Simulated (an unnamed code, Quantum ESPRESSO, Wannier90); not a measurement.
# Ballistic channels from Wannier functions: straight chain of alternating Li and H, spacing 1.63 Å, part 2 of 5

Aim: a Wannier model and the conductance steps that follow from it, for this wire: straight chain of alternating Li and H, spacing 1.63 Å.

Quantum ESPRESSO 7.5 and Wannier90 3.1.0; plane-wave DFT, PBEsol, GBRV ultrasoft pseudopotentials; cross-check by the unnamed code with PAW datasets.

So far. Step 2 (Self-consistent run): The run needed 9 iterations to bring the estimated error under 1e-07 Ry.

### Step 4. Neighbour list from wannier90 -pp

Level of this step: maximally localised Wannier functions and ballistic conductance; plane-wave DFT, PBEsol, GBRV ultrasoft pseudopotentials (Wannier90).

The .win file sets projections and windows: states in the frozen window are kept exactly, the outer window gives room to disentangle.

File wan.win:

```
num_wann = 2
num_bands = 10
num_iter = 200
num_print_cycles = 20
conv_tol = 1e-8
conv_window = 5
guiding_centres = true
dis_num_iter = 1500
dis_conv_tol = 1e-8
dis_win_min = -13.6787
dis_win_max = 6.3213
dis_froz_max = -1.1787
search_shells = 120
fermi_energy = -2.6787

transport = true
transport_mode = bulk
one_dim_axis = z
dist_cutoff = 19.4
dist_cutoff_mode = one_dim
tran_win_min = -4.0
tran_win_max = 2.0
tran_energy_step = 0.02

bands_plot = true
bands_num_points = 96
begin kpoint_path
G 0.0 0.0 0.0 Z 0.0 0.0 0.5
end kpoint_path

begin projections
Li:s
H:s
end projections

begin unit_cell_cart
ang
  8.0000000000 0.0000000000 0.0000000000
  0.0000000000 8.0000000000 0.0000000000
  0.0000000000 0.0000000000 3.2504000000
end unit_cell_cart

begin atoms_frac
  Li 0.0000000000 0.0000000000 0.0000000000
  H  0.0000000000 0.0000000000 0.5000000000
end atoms_frac

mp_grid = 1 1 12
begin kpoints
  0.0 0.0 0.0000000000
  0.0 0.0 0.0833333333
  0.0 0.0 0.1666666667
  0.0 0.0 0.2500000000
  0.0 0.0 0.3333333333
  0.0 0.0 0.4166666667
  0.0 0.0 0.5000000000
  0.0 0.0 0.5833333333
  0.0 0.0 0.6666666667
  0.0 0.0 0.7500000000
  0.0 0.0 0.8333333333
  0.0 0.0 0.9166666667
end kpoints
```

On the command line:

```bash
OMP_NUM_THREADS=1 wannier90.x -pp wan > wan.pp.log
```

Output:

```text
+---------------------------------------------------+
             |                                                   |
             |                   WANNIER90                       |
             |                                                   |
             +---------------------------------------------------+
             |                                                   |
             |        Welcome to the Maximally-Localized         |
             |        Generalized Wannier Functions code         |
             |                             |
             |                                                   |
             |                                                   |
             |  Wannier90 Developer Group:                       |
             |    Giovanni Pizzi    (EPFL)                       |
             |    Valerio Vitale    (Cambridge)                  |
             |    David Vanderbilt  (Rutgers University)         |
             |    Nicola Marzari    (EPFL)                       |
             |    Ivo Souza         (Universidad del Pais Vasco) |
             |    Arash A. Mostofi  (Imperial College London)    |
             |    Jonathan R. Yates (University of Oxford)       |
             |                                                   |
             |  For the full list of Wannier90 3.x authors,      |
             |  please check the code documentation and the      |
             |  README on the GitHub page of the code            |
             |                                                   |
             |                                                   |
             |  Please cite                                      |
             |                                                   |
             |  [ref] "Wannier90 as a community code:            |
             |        new features and applications",            |
             |        G. Pizzi et al., J. Phys. Cond. Matt. 32,  |
             |        165902 (2020).                             |
             |            |
             |                                                   |
             |  in any publications arising from the use of      |
             |  this code. For the method please cite            |
             |                                                   |
             |  [ref] "Maximally Localized Generalised Wannier   |
             |         Functions for Composite Energy Bands"     |
             |         N. Marzari and D. Vanderbilt              |
             |         Phys. Rev. B 56 12847 (1997)              |
             |                                                   |
             |  [ref] "Maximally Localized Wannier Functions     |
             |         for Entangled Energy Bands"               |
             |         I. Souza, N. Marzari and D. Vanderbilt    |
             |         Phys. Rev. B 65 035109 (2001)             |
             |                                                   |
             |                                                   |
             | Copyright (c) 1996-2020                           |
             |        The Wannier90 Developer Group and          |
             |        individual contributors                    |
             |                                                   |
             |      Release: 3.1.0        5th March    2020      |
             |                                                   |
             | This program is free software; you can            |
             | redistribute it and/or modify it under the terms  |
             | of the GNU General Public License as published by |
             | the Free Software Foundation; either version 2 of |
             | the License, or (at your option) any later version|
             |                                                   |
             | This program is distributed in the hope that it   |
             | will be useful, but WITHOUT ANY WARRANTY; without |
             | even the implied warranty of MERCHANTABILITY or   |
             | FITNESS FOR A PARTICULAR PURPOSE. See the GNU     |
             | General Public License for more details.          |
             |                                                   |
             | You should have received a copy of the GNU General|
             | Public License along with this program; if not,   |
             | write to the Free Software Foundation, Inc.,      |
             | 675 Mass Ave, Cambridge, MA 02139, USA.           |
             |                                                   |
             +---------------------------------------------------+
             +---------------------------------------------------+

 ******************************************************************************
 * -> Using CODATA 2006 constant values                                       *
 *    (                      *
 * -> Using Bohr value from CODATA                                            *
 ******************************************************************************

 Running in serial (with parallel executable)

                                    ------
                                    SYSTEM
                                    ------

                              Lattice Vectors (Ang)
                    a_1     8.000000   0.000000   0.000000
                    a_2     0.000000   8.000000   0.000000
                    a_3     0.000000   0.000000   3.250400

                   Unit Cell Volume:     208.02560  (Ang^3)

                        Reciprocal-Space Vectors (Ang^-1)
                    b_1     0.785398   0.000000   0.000000
                    b_2     0.000000   0.785398   0.000000
                    b_3     0.000000   0.000000   1.933050

 *----------------------------------------------------------------------------*
 |   Site       Fractional Coordinate          Cartesian Coordinate (Ang)     |
 +----------------------------------------------------------------------------+
 | Li   1   0.00000   0.00000   0.00000   |    0.00000   0.00000   0.00000    |
 | H    1   0.00000   0.00000   0.50000   |    0.00000   0.00000   1.62520    |
 *----------------------------------------------------------------------------*
                                ------------
                                K-POINT GRID
                                ------------

             Grid size =  1 x  1 x 12      Total points =   12

 *---------------------------------- MAIN ------------------------------------*
 |  Number of Wannier Functions               :                 2             |
[...]
|  Write on-site energies <0n|H|0n> to file  :                 F             |
 |  Use guiding centre to control phases      :                 T             |
 |  Use phases for initial projections        :                 F             |
 |  Iterations before starting guiding centres:                 0             |
 |  Iterations between using guiding centres  :                 1             |
 *----------------------------------------------------------------------------*
 *------------------------------- DISENTANGLE --------------------------------*
 |  Using band disentanglement                :                 T             |
 |  Total number of iterations                :              1500             |
 |  Mixing ratio                              :             0.500             |
 |  Convergence tolerence                     :         1.000E-08             |
 |  Convergence window                        :                 3             |
 *----------------------------------------------------------------------------*
 *-------------------------------- PLOTTING ----------------------------------*
 |  Plotting interpolated bandstructure       :                 T             |
 |   Number of K-path sections                :                 1             |
 |   Divisions along first K-path section     :                96             |
 |   Output format                            :           gnuplot             |
 |   Output mode                              :               s-k             |
 *----------------------------------------------------------------------------*
 |   K-space path sections:                                                   |
 |    From: G       0.000  0.000  0.000     To: Z       0.000  0.000  0.500   |
 *----------------------------------------------------------------------------*
 *------------------------------- TRANSPORT ----------------------------------*
 |  Transport mode                            :              bulk             |
 |   Hamiltonian from external files          :                 F             |
 |   System extended in                       :                 z             |
 |   Centre of the unit cell to which WF are translated (fract. coords):      |
 |                                       0.000000,    0.000000,    0.000000   |
 |  Fermi energy (eV)                         :            -2.679             |
 *----------------------------------------------------------------------------*

 *---------------------------------- K-MESH ----------------------------------*
 +----------------------------------------------------------------------------+
 |                    Distance to Nearest-Neighbour Shells                    |
 |                    ------------------------------------                    |
 |          Shell             Distance (Ang^-1)          Multiplicity         |
 |          -----             -----------------          ------------         |
 |             1                   0.161087                      2            |
 |             2                   0.322175                      2            |
 |             3                   0.483262                      2            |
 |             4                   0.644350                      2            |
 |             5                   0.785398                      4            |
 |             6                   0.801748                      8            |
 |             7                   0.805437                      2            |
 |             8                   0.848909                      8            |
 |             9                   0.922167                      8            |
 |            10                   0.966525                      2            |
 |            11                   1.015892                      8            |
 |            12                   1.110721                      4            |
 |            13                   1.122341                      8            |
 |            14                   1.124980                      8            |
 |            15                   1.127612                      2            |
 |            16                   1.156502                      8            |
[...]
|           113                   2.841593                      8            |
 |           114                   2.848888                      8            |
 |           115                   2.850061                     16            |
 |           116                   2.854220                      8            |
 |           117                   2.858372                     16            |
 |           118                   2.872733                     16            |
 |           119                   2.875828                     16            |
 |           120                   2.882007                      8            |
 +----------------------------------------------------------------------------+
 | The b-vectors are chosen automatically                                     |
 | The following shells are used:   1,  5                                     |
 +----------------------------------------------------------------------------+
 |                        Shell   # Nearest-Neighbours                        |
 |                        -----   --------------------                        |
 |                          1               2                                 |
 |                          5               4                                 |
 +----------------------------------------------------------------------------+
 | Completeness relation is fully satisfied [Eq. (B1), PRB 56, 12847 (1997)]  |
 +----------------------------------------------------------------------------+
 |                  b_k Vectors (Ang^-1) and Weights (Ang^2)                  |
 |                  ----------------------------------------                  |
 |            No.         b_k(x)      b_k(y)      b_k(z)        w_b           |
 |            ---        --------------------------------     --------        |
 |             1         0.000000    0.000000    0.161087    19.268432        |
 |             2         0.000000    0.000000   -0.161087    19.268432        |
 |             3         0.785398    0.000000    0.000000     0.810569        |
 |             4         0.000000    0.785398    0.000000     0.810569        |
 |             5         0.000000   -0.785398    0.000000     0.810569        |
 |             6        -0.785398    0.000000    0.000000     0.810569        |
 +----------------------------------------------------------------------------+
 |                           b_k Directions (Ang^-1)                          |
 |                           -----------------------                          |
 |            No.           x           y           z                         |
 |            ---        --------------------------------                     |
 |             1         0.000000    0.000000    0.161087                     |
 |             2         0.785398    0.000000    0.000000                     |
 |             3         0.000000    0.785398    0.000000                     |
 +----------------------------------------------------------------------------+

 *============================================================================*

 Starting a new Wannier90 calculation ...

 Exiting... wan.nnkp written.
```

Hardware: 1 MPI rank of Arm Neoverse V1, shared host.

### Step 5. Overlaps and projections

pw2wannier90.x computes the overlaps between neighbouring k-points and the projections.

File wan.p2w.in:

```
&inputpp
  prefix = 'nscf'
  outdir = './out'
  seedname = 'wan'
  write_mmn = .true.
  write_amn = .true.
  write_unk = .false.
/
```

On the command line:

```bash
OMP_NUM_THREADS=1 mpirun -n 2 pw2wannier90.x -in wan.p2w.in > wan.p2w.out
```

Output:

```text
[banner, memory and clock lines left out]
Program PW2WANNIER v.7.5 starts

          URL

     Reading nscf_save data

     ./out/nscf.save/

     IMPORTANT: XC functional enforced from input :
     Exchange-correlation= PBESOL
                           (   1   4  10   8   0   0   0)
     Any further DFT definition will be discarded
     Please, verify this is what you really want

     negative rho (up, down):  8.498E-08 0.000E+00
     Reading collected, re-writing distributed wavefunctions

      Spin CASE ( default = unpolarized )

  Wannier mode is: standalone

  -----------------
  *** Reading nnkp
  -----------------

  Checking info from wannier.nnkp file

  - Real lattice is ok
  - Reciprocal lattice is ok
  - K-points are ok
  - Number of wannier functions is ok (  2)
  - All guiding functions are given

  Projections:
    0.000000    0.000000    0.000000  0  1  1    1.000000
    0.000000    0.000000    0.203150  0  1  1    1.000000

  Reading data about k-point neighbours

  All neighbours are found

  Opening pp-files

  *** Compute  A projections

  Number of local k points =       12
       1       2       3       4       5       6       7       8       9      10
      11      12
  AMN calculated

  ---------------
  *** Compute  M
  ---------------

  Number of local k points =       12
       1       2       3       4       5       6       7       8       9      10
      11      12
  MMN calculated

  *** Orbital terms are not computed

  *** SHC terms are not computed

  ----------------
  *** Write bands
  ----------------

  *** Plot info is not printed

  *** Parity info is not printed

  ------------
  *** Stop pp
  ------------

     Internal routines:
```

[end of part 2 of 5]

[Logs are printed without paths, hosts, clocks, repeated set-up lines and the standing remarks that a program may print on its own settings, such as how far it seeks lower states.]

[Hosts, paths, dates, database ids (printed as entryN), source tags and the programs' standing remarks are cut or masked in the printed files.]

[Maps of the electrostatic potential energy from the unnamed code leave out the sawtooth potential of an applied field or a dipole correction, so their vacuum need not be flat; planar profiles and work functions include it.]
